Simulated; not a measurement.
**Simulated STM of Ir(110)-(2x1)-O added row**

What would an STM show on Ir(110)-(2x1)-O added row at several biases?

Main program and level: unnamed code; plane-wave DFT, r2SCAN, built-in PAW, in the first sound run; inputs show where later runs differ.

### 1. Starting point

The cell holds 10 atoms: 9 Ir and 1 O. Cell: a = 3.840 Å, b = 5.431 Å, c = 22.531 Å, α = 90.0°, β = 90.0°, γ = 90.0°. Vacuum lies along c.

Coordinates:

```cif
data_structure
_symmetry_space_group_name_H-M 'P 1'
_symmetry_Int_Tables_number 1
_cell_length_a 3.8400
_cell_length_b 5.4306
_cell_length_c 22.5306
_cell_angle_alpha 90.000
_cell_angle_beta 90.000
_cell_angle_gamma 90.000
_cell_volume 469.84
loop_
_atom_site_label
_atom_site_type_symbol
_atom_site_fract_x
_atom_site_fract_y
_atom_site_fract_z
_atom_site_occupancy
Ir1 Ir 0.00000 0.00000 0.37727 1
Ir2 Ir 0.00000 0.50000 0.37727 1
Ir3 Ir 0.50000 0.25000 0.43752 1
Ir4 Ir 0.50000 0.75000 0.43752 1
Ir5 Ir 0.00000 0.00000 0.49778 1
Ir6 Ir 0.00000 0.50000 0.49778 1
Ir7 Ir 0.50000 0.25000 0.55804 1
Ir8 Ir 0.50000 0.75000 0.55804 1
Ir9 Ir 0.00000 0.00000 0.61830 1
O10 O 0.50000 0.00000 0.62273 1
```

### 2. Relaxing the slab

The structure is relaxed first, because levels and dipoles at a surface follow the positions of the outer atoms.

File input.yaml:

```yaml
crystal:
  lattice:
    - [3.84, 0.0, 0.0]
    - [0.0, 5.4305800795, 0.0]
    - [0.0, 0.0, 22.5305800795]
  atoms:
    - { symbol: Ir, position: [0.0, 0.0, 0.3772650313] }
    - { symbol: Ir, position: [0.0, 0.5, 0.3772650313] }
    - { symbol: Ir, position: [0.5, 0.25, 0.4375229126] }
    - { symbol: Ir, position: [0.5, 0.75, 0.4375229126] }
    - { symbol: Ir, position: [0.0, 0.0, 0.4977807939] }
    - { symbol: Ir, position: [0.0, 0.5, 0.4977807939] }
    - { symbol: Ir, position: [0.5, 0.25, 0.5580386752] }
    - { symbol: Ir, position: [0.5, 0.75, 0.5580386752] }
    - { symbol: Ir, position: [0.0, 0.0, 0.6182965565] }
    - { symbol: O, position: [0.5, 0.0, 0.6227349687] }
kpoints:
  mp_grid: { grid: [7, 5, 1] }
hamiltonian:
  xc: r2scan
scf:
  occupations: { method: fermi_dirac, width: 0.1 }
  convergence: { dr2_threshold: 1.0e-08 }
efield:
  axis: 3
  dipole_correction: true
  ramp_position: 0.97
  ramp_width: 0.06
relax:
  f_tol: 0.015
  max_steps: 90
  constraints: [{ sites: [0, 1, 2, 3] }]
output:
  write_potential: true
  write_density: true
  volumetric_format: npy
```

The run is started by

```
dft run input.yaml --threads 4 --pin off --max-ram 6144MiB --backend cpu --events-out ev --progress --plain --runs-dir out
```

Numbers of over 12 decimals in the logs are rounded to 6 here.

What it wrote:

```text
Engine: dft, x86_64-unknown-linux-gnu
Pseudopotentials: kind: paw
Pseudopotential: Ir, paw, valence charge 17, recommended cutoff 500 eV (meta_gga), Ir.paw
Pseudopotential: O, paw, valence charge 6, recommended cutoff 500 eV (meta_gga), O.paw
Functional definition: r2SCAN
  parameter k0 = 0.174
  parameter k1 = 0.065
  parameter a1 = 4.9479
  exchange = r2scan_x(k0 = k0, k1 = k1, a1 = a1)
  correlation = r2scan_c
Crystal: 10 atoms, lattice volume = 469.840 Å³
Basis set: ecut = 500 eV, 11835 PW (Γ), exchange–correlation on 120×160×720 points (64 copies of the dense FFT grid, shifted against one another)
Bands: 96, of which v1, the nominal top of the filled ones, is band 80 counted from 1 (79 counted from 0)
Symmetry: 4 space group operations
Space group: Pmm2 (ITA 25), of the structure as read, at distance tolerance 7.8e-5 Å
k-points: 12 of 35
Non-local potential: Ir, projectors of the file, l = 0: 3, l = 1: 2, l = 2: 2, l = 3: 1
Non-local potential: O, projectors of the file, l = 0: 2, l = 1: 2, l = 2: 1
PAW form: soft (Blöchl's): semilocal exchange-correlation on the pseudo side does not see the compensation charge
PAW frozen core: Ir, regenerated for the run's functional (the file was generated under x = pbe(κ = 0.804, μ = 0.219515), c = pbe(β = 0.066725))
PAW frozen core: O, regenerated for the run's functional (the file was generated under x = pbe(κ = 0.804, μ = 0.219515), c = pbe(β = 0.066725))
PAW one-centre angular grid: Ir, 590 points (default); XC on 160 Gauss nodes
PAW one-centre angular grid: O, 302 points (default); XC on 160 Gauss nodes
Initial density: superposition of atomic densities (neutral atoms: chi_scale 0, normalization atom), corrected by the library's trained network
Initial wavefunctions: pseudopotential atomic-orbital guess
Functional: x = r2scan, c = r2scan; τ floored in thin density (d = 2e-4 eV/Å³)
SCF iter   1: F=—  HF=-108095.989572 eV  |F-HF|=—  |Δ(HF+E_count)|=         —  Δρ=1.21e-2  dr2=2.41e0  dr2_τ=4.05e-1  ethr=1.77e-3  p=0.039 e·Å  D=1.50e-2 V/Å  ΔV_dip=-0.34 eV  dr2_dipole=5.24e-1  V_vac-E_F(+/−)=4.83/5.17 eV  ⟨swp⟩=8.0  Hψ=5066  notcnv=0  defer=8
efield: sawtooth ramp at fractional position 0.9700 (set: `efield.ramp_position`, or a place that a band, a saddle search or an elastic batch's reference lends), width 0.0600; the density the first Hamiltonian is built on has a dipole p = 0.039 e·Å; the dipole correction subtracts the counter field D = 1.50e-2 V/Å, which shifts the + side's vacuum level by -0.34 eV against the − side's; the planar-averaged density in the ramp window peaks in size at 1.7e-5 e/Å³
preconditioner: auto → LDOS  [metal: Δε(μ)=0.041 eV  Ē_g=6.759 eV  σ=0.100 eV  W_gap=0.10  n_scr=96 (ndim 8)  ℏωp=16.0 eV  f_vac=0.633  D(μ)=13.25/eV (n_scr^D=92)  β→1.0]
SCF iter   2: F=—  HF=-108096.200280 eV  |F-HF|=—  |Δ(HF+E_count)|=   2.11e-1  Δρ=4.99e-3  dr2=1.95e-1  dr2_τ=6.31e-2  ethr=1.51e-3  p=0.028 e·Å  D=1.07e-2 V/Å  ΔV_dip=-0.24 eV  dr2_dipole=1.91e-2  V_vac-E_F(+/−)=4.74/4.98 eV  ⟨swp⟩=2.8  Hψ=1738  notcnv=0  defer=24
SCF iter   3: F=—  HF=-108096.200571 eV  |F-HF|=—  |Δ(HF+E_count)|=   2.91e-4  Δρ=1.62e-3  dr2=3.01e-2  dr2_τ=3.35e-3  ethr=1.23e-4  p=0.037 e·Å  D=1.42e-2 V/Å  ΔV_dip=-0.32 eV  dr2_dipole=7.96e-4  V_vac-E_F(+/−)=4.72/5.04 eV  ⟨swp⟩=2.1  Hψ=1813  notcnv=0  defer=24
SCF iter   4: F=—  HF=-108096.198593 eV  |F-HF|=—  |Δ(HF+E_count)|=   1.98e-3  Δρ=4.46e-4  dr2=1.41e-3  dr2_τ=1.40e-4  ethr=1.89e-5  p=0.031 e·Å  D=1.18e-2 V/Å  ΔV_dip=-0.27 eV  dr2_dipole=4.26e-5  V_vac-E_F(+/−)=4.73/5.00 eV  ⟨swp⟩=2.0  Hψ=1740  notcnv=0  defer=24
SCF iter   5: F=—  HF=-108096.198702 eV  |F-HF|=—  |Δ(HF+E_count)|=   1.09e-4  Δρ=1.73e-4  dr2=3.32e-4  dr2_τ=2.62e-5  ethr=8.87e-7  p=0.030 e·Å  D=1.14e-2 V/Å  ΔV_dip=-0.26 eV  dr2_dipole=4.60e-5  V_vac-E_F(+/−)=4.73/4.99 eV  ⟨swp⟩=3.1  Hψ=2125  notcnv=0  defer=24
SCF iter   6: F=—  HF=-108096.198739 eV  |F-HF|=—  |Δ(HF+E_count)|=   3.66e-5  Δρ=6.14e-5  dr2=3.09e-5  dr2_τ=3.78e-6  ethr=2.09e-7  p=0.029 e·Å  D=1.10e-2 V/Å  ΔV_dip=-0.25 eV  dr2_dipole=5.24e-7  V_vac-E_F(+/−)=4.73/4.98 eV  ⟨swp⟩=2.2  Hψ=1666  notcnv=0  defer=24
SCF iter   7: F=—  HF=-108096.198722 eV  |F-HF|=—  |Δ(HF+E_count)|=   1.72e-5  Δρ=2.34e-5  dr2=5.64e-6  dr2_τ=2.82e-7  ethr=1.94e-8  p=0.028 e·Å  D=1.07e-2 V/Å  ΔV_dip=-0.24 eV  dr2_dipole=2.10e-7  V_vac-E_F(+/−)=4.73/4.97 eV  ⟨swp⟩=2.1  Hψ=1726  notcnv=0  defer=24
SCF iter   8: F=—  HF=-108096.198433 eV  |F-HF|=—  |Δ(HF+E_count)|=   2.89e-4  Δρ=1.17e-5  dr2=2.01e-6  dr2_τ=6.51e-8  ethr=3.55e-9  p=0.027 e·Å  D=1.06e-2 V/Å  ΔV_dip=-0.24 eV  dr2_dipole=9.55e-8  V_vac-E_F(+/−)=4.73/4.97 eV  ⟨swp⟩=2.0  Hψ=1701  notcnv=0  defer=24
SCF iter   9: F=—  HF=-108096.198433 eV  |F-HF|=—  |Δ(HF+E_count)|=   1.45e-8  Δρ=5.16e-6  dr2=4.27e-7  dr2_τ=1.55e-8  ethr=1.26e-9  p=0.027 e·Å  D=1.05e-2 V/Å  ΔV_dip=-0.24 eV  dr2_dipole=3.17e-8  V_vac-E_F(+/−)=4.73/4.97 eV  ⟨swp⟩=2.0  Hψ=1656  notcnv=0  defer=24
SCF iter  10: F=—  HF=-108096.198433 eV  |F-HF|=—  |Δ(HF+E_count)|=   7.38e-8  Δρ=1.78e-6  dr2=3.18e-8  dr2_τ=1.60e-9  ethr=2.69e-10  p=0.027 e·Å  D=1.05e-2 V/Å  ΔV_dip=-0.24 eV  dr2_dipole=3.35e-9  V_vac-E_F(+/−)=4.73/4.97 eV  ⟨swp⟩=2.0  Hψ=1677  notcnv=0  defer=24
SCF iter  11: F=-108096.198433 eV  HF=-108096.198433 eV  |F-HF|=4.37e-10  |Δ(HF+E_count)|=   3.83e-8  Δρ=6.09e-7  dr2=4.86e-9  dr2_τ=1.75e-10  ethr=6.29e-12  p=0.027 e·Å  D=1.05e-2 V/Å  ΔV_dip=-0.24 eV  dr2_dipole=3.40e-10  V_vac-E_F(+/−)=4.73/4.97 eV  ⟨swp⟩=10.0  Hψ=8269  notcnv=0
SCF 1 converged in 11 iterations: F = -108096.198433 eV  dr2 = 4.86e-9
  greatest PAW one-centre occupation: 1.003 electrons in one spin orbital (limit 2), on the Ir atom at site 8 (counted from 0), in its partial waves of l = 1
relax step   1: F+E_penalty+E_count = -108096.19843290 eV  Δ(F+E_penalty+E_count) = +0.000e0 eV  max|allowed force component| = 3.192e0 eV/Å  Δτ_max = 0.0000 Å  (11 SCF iters, accepted)
Initial density: handed on by an earlier stage of this run
Initial wavefunctions: those handed on with the density
iter 1 solved again at ethr=4.48e-4 eV; its pass at ethr=3.10e-3 eV (dr2=7.12e-1 eV) is discarded
SCF iter   1: F=—  HF=-108094.918486 eV  |F-HF|=—  |Δ(HF+E_count)|=         —  Δρ=1.09e-2  dr2=6.84e-1  dr2_τ=1.17e1  ethr=4.48e-4  p=0.027 e·Å  D=1.05e-2 V/Å  ΔV_dip=-0.24 eV  dr2_dipole=6.27e-2  V_vac-E_F(+/−)=4.69/4.93 eV  ⟨swp⟩=1.8  Hψ=4422  notcnv=0  defer=10
[...]
SCF 7 converged in 8 iterations: F = -108097.215811 eV  dr2 = 6.69e-9
relax step   7: F+E_penalty+E_count = -108097.21581125 eV  Δ(F+E_penalty+E_count) = -2.927e-4 eV  max|allowed force component| = 1.081e-2 eV/Å  Δτ_max = 0.0066 Å  (8 SCF iters, accepted)
NSCF: frozen V_eff on 12 k-points
the band table was solved once a step of the walk had ended and its energy, with any forces and stress, was formed, with the checks that follow a solve (6139 applications of the Hamiltonian). They found nothing against the state; the energy, forces and stress were not computed again (output.eigenvalues in the input reference)
iter 1 solved again at ethr=4.15e-12 eV; its pass at ethr=3.10e-3 eV (dr2=6.60e-9 eV) is discarded
SCF iter   1: F=—  HF=-108097.215811 eV  |F-HF|=—  |Δ(HF+E_count)|=         —  Δρ=7.90e-7  dr2=6.70e-9  dr2_τ=1.41e-10  ethr=4.15e-12  p=-0.053 e·Å  D=-2.04e-2 V/Å  ΔV_dip=0.46 eV  dr2_dipole=1.50e-9  V_vac-E_F(+/−)=5.43/4.97 eV  ⟨swp⟩=2.7  Hψ=4494  notcnv=0
efield: sawtooth ramp at fractional position 0.9700 (kept from the solve that this one continues, or follows in the run), width 0.0600; the density the first Hamiltonian is built on has a dipole p = -0.053 e·Å; the dipole correction subtracts the counter field D = -2.04e-2 V/Å, which shifts the + side's vacuum level by +0.46 eV against the − side's; the planar-averaged density in the ramp window peaks in size at 2.9e-6 e/Å³
preconditioner: auto → LDOS  [metal: Δε(μ)=0.049 eV  Ē_g=6.586 eV  σ=0.100 eV  W_gap=0.12  n_scr=96 (ndim 8)  ℏωp=16.0 eV  f_vac=0.634  D(μ)=12.71/eV (n_scr^D=90)  β→1.0]
iter 2 met the thresholds in force, and the SCF goes on: an eigenvalue changes by 6.06 meV, over its tolerance of 3.16 meV (output.eigenvalues, Limitations)
SCF iter   2: F=-108097.215811 eV  HF=-108097.215811 eV  |F-HF|=6.55e-10  |Δ(HF+E_count)|=   4.06e-9  Δρ=3.86e-7  dr2=1.58e-9  dr2_τ=7.31e-11  ethr=4.15e-12  p=-0.053 e·Å  D=-2.04e-2 V/Å  ΔV_dip=0.46 eV  dr2_dipole=3.22e-12  V_vac-E_F(+/−)=5.43/4.97 eV  ⟨swp⟩=9.5  Hψ=7592  notcnv=0
iter 3 met the thresholds in force, and the SCF goes on: an eigenvalue changes by 5.42 meV, over its tolerance of 3.16 meV (output.eigenvalues, Limitations)
SCF iter   3: F=-108097.215811 eV  HF=-108097.215811 eV  |F-HF|=9.02e-10  |Δ(HF+E_count)|=  2.47e-10  Δρ=2.29e-7  dr2=7.76e-10  dr2_τ=4.45e-11  ethr=1.00e-12  p=-0.053 e·Å  D=-2.04e-2 V/Å  ΔV_dip=0.46 eV  dr2_dipole=9.86e-11  V_vac-E_F(+/−)=5.43/4.97 eV  ⟨swp⟩=7.0  Hψ=7481  notcnv=0
Mixer restart at iter 3: flushing history
SCF iter   4: F=-108097.215810 eV  HF=-108097.215811 eV  |F-HF|=1.68e-6  |Δ(HF+E_count)|=   2.48e-8  Δρ=4.77e-6  dr2=1.28e-6  dr2_τ=1.76e-8  ethr=1.00e-12  p=-0.053 e·Å  D=-2.04e-2 V/Å  ΔV_dip=0.46 eV  dr2_dipole=4.20e-7  V_vac-E_F(+/−)=5.43/4.97 eV  ⟨swp⟩=3.0  Hψ=2359  notcnv=0  κ⁻¹=1.0e0(r=1)
SCF iter   5: F=-108097.215811 eV  HF=-108097.215811 eV  |F-HF|=6.14e-8  |Δ(HF+E_count)|=   2.08e-8  Δρ=1.48e-6  dr2=5.40e-8  dr2_τ=1.79e-9  ethr=1.00e-12  p=-0.053 e·Å  D=-2.04e-2 V/Å  ΔV_dip=0.46 eV  dr2_dipole=8.87e-9  V_vac-E_F(+/−)=5.43/4.97 eV  ⟨swp⟩=3.0  Hψ=1899  notcnv=0  κ⁻¹=4.8e-3(r=2)
SCF iter   6: F=-108097.215811 eV  HF=-108097.215811 eV  |F-HF|=6.17e-9  |Δ(HF+E_count)|=   2.05e-9  Δρ=6.01e-7  dr2=6.48e-9  dr2_τ=2.85e-10  ethr=1.00e-12  p=-0.053 e·Å  D=-2.04e-2 V/Å  ΔV_dip=0.46 eV  dr2_dipole=2.30e-10  V_vac-E_F(+/−)=5.43/4.97 eV  ⟨swp⟩=7.9  Hψ=7523  notcnv=0
SCF 8 converged in 6 iterations: F = -108097.215811 eV  dr2 = 6.48e-9
NSCF: frozen V_eff on 12 k-points
the band table was solved once a step of the walk had ended and its energy, with any forces and stress, was formed, with the checks that follow a solve (5213 applications of the Hamiltonian). They found nothing against the state; the energy, forces and stress were not computed again (output.eigenvalues in the input reference)
WARN: The output density's exchange-correlation potential varies sharply where the density is thin. Do not read a vacuum level from v_tot or v_xc, or from such a field of the output density. On a cell that repeats whose density bears no net charge and no dipole along the vacuum's axis use v_es (v_loc + v_h of the components); under efield.dipole_correction with no amplitude use v_es + v_field, which holds any externa [...]
SCF converged after 6 iterations
an eigenvalue changed by more than its tolerance at an iteration that met the thresholds in force, so the SCF went on 2 times, its first undamped step at iteration 3: the last check found none over its tolerance
Free energy (F): -108097.215811 eV
Harris-Foulkes:  -108097.215811 eV  (|F-HF|=6.17e-9)
Internal energy: -108096.803842 eV  (E = F + TS)
E sigma→0 (E₀):  -108097.009827 eV
Entropy (-TS):   -0.411969 eV (-41.197 meV/atom)
Fermi energy:    3.306887 eV
Dipole field:    D = -0.020454 V/Å  (p = -0.053109 e·Å, saw-weighted, corrected)
Work function:   Φ+ = 5.4304 eV   Φ− = 4.9695 eV
Levels:          The Fermi level and band energies are counted from a zero that moves with the ramp; work functions are not
--- Per-component energies (eV) ---
  E_band       = -4286.380174
  E_kinetic    = 5770.187003
  E_local      = -221507.479001  (includes V_loc(G=0)·N_el)
  E_nonlocal   = 720.225330
  E_hartree    = 107910.589288
  E_xc         = -2358.077808
  E_vxc        = -3087.623621  (∫ρ·V_xc dr)
  E_paw        = -83407.839156  (= ΣΔE_a)
  E_vpaw       = -2195.185086  (= ΣTr[D̂ρ^β])
  E_aug_tail   = 0.000798  (compensation charges beyond the density's cutoff)
  E_vtau       = 193.173224  (kinetic-family band-sum trace: ∫τ·v_τ [+ j·A + Jᵃ·Aᵃ] dr)
  E_efield     = 0.000543  (sawtooth field / dipole correction)
  E_vefield    = -0.877458  (∫n·V_field dr)
  E_ewald      = 84778.473143
  E_core_change = -2.883983  (= ΣΔE_core)
  E_smearing   = -0.411969  (= −TS)
  E_closure    = -0.000000  (closes the sum)
  Σ components = -108097.215811   (vs F -108097.215811, Δ=0.00e0)
--- Forces (eV/Å), atoms counted from 1 ---
  atom   1  Ir     0.00000000     0.00000000     1.08131110
  atom   2  Ir     0.00000000     0.00000000     1.21724568
  atom   3  Ir     0.00000000     0.15265648    -1.15668627
  atom   4  Ir     0.00000000    -0.15265648    -1.15668627
  atom   5  Ir     0.00000000     0.00000000     0.00805885
  atom   6  Ir     0.00000000     0.00000000     0.01079392
  atom   7  Ir     0.00000000    -0.00324174    -0.00011727
  atom   8  Ir     0.00000000     0.00324174    -0.00011727
  atom   9  Ir     0.00000000     0.00000000    -0.00488661
  atom  10  O      0.00000000     0.00000000     0.00105833
  max |Σ_I F_I| component: 2.58e-5 eV/Å
--- Band table (eV; the first three rows and the last of 12) ---
  k-point 0: bands = [... 76 lower, 3.1858, 3.4407, 3.6681, 3.7224, 3.8303, 4.0098, 4.0511, 4.1970, ... 12 higher]
  k-point 1: bands = [... 76 lower, 3.1798, 3.3532, 3.4319, 3.4775, 3.6525, 3.7619, 4.0725, 4.1113, ... 12 higher]
  k-point 2: bands = [... 76 lower, 2.6526, 2.8488, 2.9007, 3.0578, 3.2963, 3.4752, 3.5402, 3.7921, ... 12 higher]
  k-point 11: bands = [... 76 lower, 2.3813, 2.4981, 2.7600, 3.1794, 3.2758, 3.3550, 3.4488, 3.5457, ... 12 higher]
--- Relaxed structure (7 steps of the walk, 7 accepted, 0 SCFs on fresh bases) ---
  F+E_penalty+E_count = -108097.21581125 eV   max|allowed force component| = 1.081e-2 eV/Å
  atoms:
    - { symbol: Ir, position: [0.0, 0.0, 0.377265] }
    - { symbol: Ir, position: [0.0, 0.5, 0.377265] }
    - { symbol: Ir, position: [0.5, 0.25, 0.4375229126] }
    - { symbol: Ir, position: [0.5, 0.75, 0.4375229126] }
    - { symbol: Ir, position: [0.0, 0.0, 0.493527] }
    - { symbol: Ir, position: [0.0, 0.5, 0.495717] }
    - { symbol: Ir, position: [0.5, 0.251241, 0.553430] }
    - { symbol: Ir, position: [0.5, 0.748759, 0.553430] }
    - { symbol: Ir, position: [0.0, 0.0, 0.612084] }
    - { symbol: O, position: [0.5, 0.0, 0.641940] }
```

Run time: 2.5 min. Hardware: 4 threads of AMD EPYC 9R14 (Zen 4), shared host; peak memory 2.4 GiB.

This run has no spin polarisation although its electron count is odd.

Step by step:

```csv
step,energy less that of the first step (eV),largest force component (eV/Å)
1,0.0000,3.1924
2,-0.4257,2.1162
3,-0.7639,1.4170
4,-0.9897,0.6211
5,-1.0124,0.1699
6,-1.0171,0.0622
7,-1.0174,0.0108
```

The run keeps the 4 symmetry operations that it works with, so distortions that break them were not tested.

The atoms that moved most (Å):

| atom | dx | dy | dz | length |
| --- | --- | --- | --- | --- |
| O10 | 0.000 | 0.000 | 0.433 | 0.433 |
| Ir9 | 0.000 | 0.000 | -0.140 | 0.140 |
| Ir8 | 0.000 | -0.007 | -0.104 | 0.104 |
| Ir7 | 0.000 | 0.007 | -0.104 | 0.104 |
| Ir5 | 0.000 | 0.000 | -0.096 | 0.096 |
| Ir6 | 0.000 | 0.000 | -0.046 | 0.046 |

Numbers from this step:

```
energy at zero smearing        : -108097.0098 eV
work function, upper face      : 5.430 eV
work function, lower face      : 4.970 eV
dipole along the normal        : -0.05311 e·Å
step between the vacuum levels : 0.4608 eV
```

The relaxation took 7 steps and lowered the energy by 1.0 eV; the largest force on the free atoms ends at 0.011 eV/Å.

The work function of the upper face is 5.43 eV.

(Continued in part 2 of 3.)

[Logs are printed without paths, hosts, clocks, repeated set-up lines and the standing remarks that a program may print on its own settings, such as how far it seeks lower states.]

[Hosts, paths, dates, database ids (printed as entryN), source tags and the programs' standing remarks are cut or masked in the printed files.]
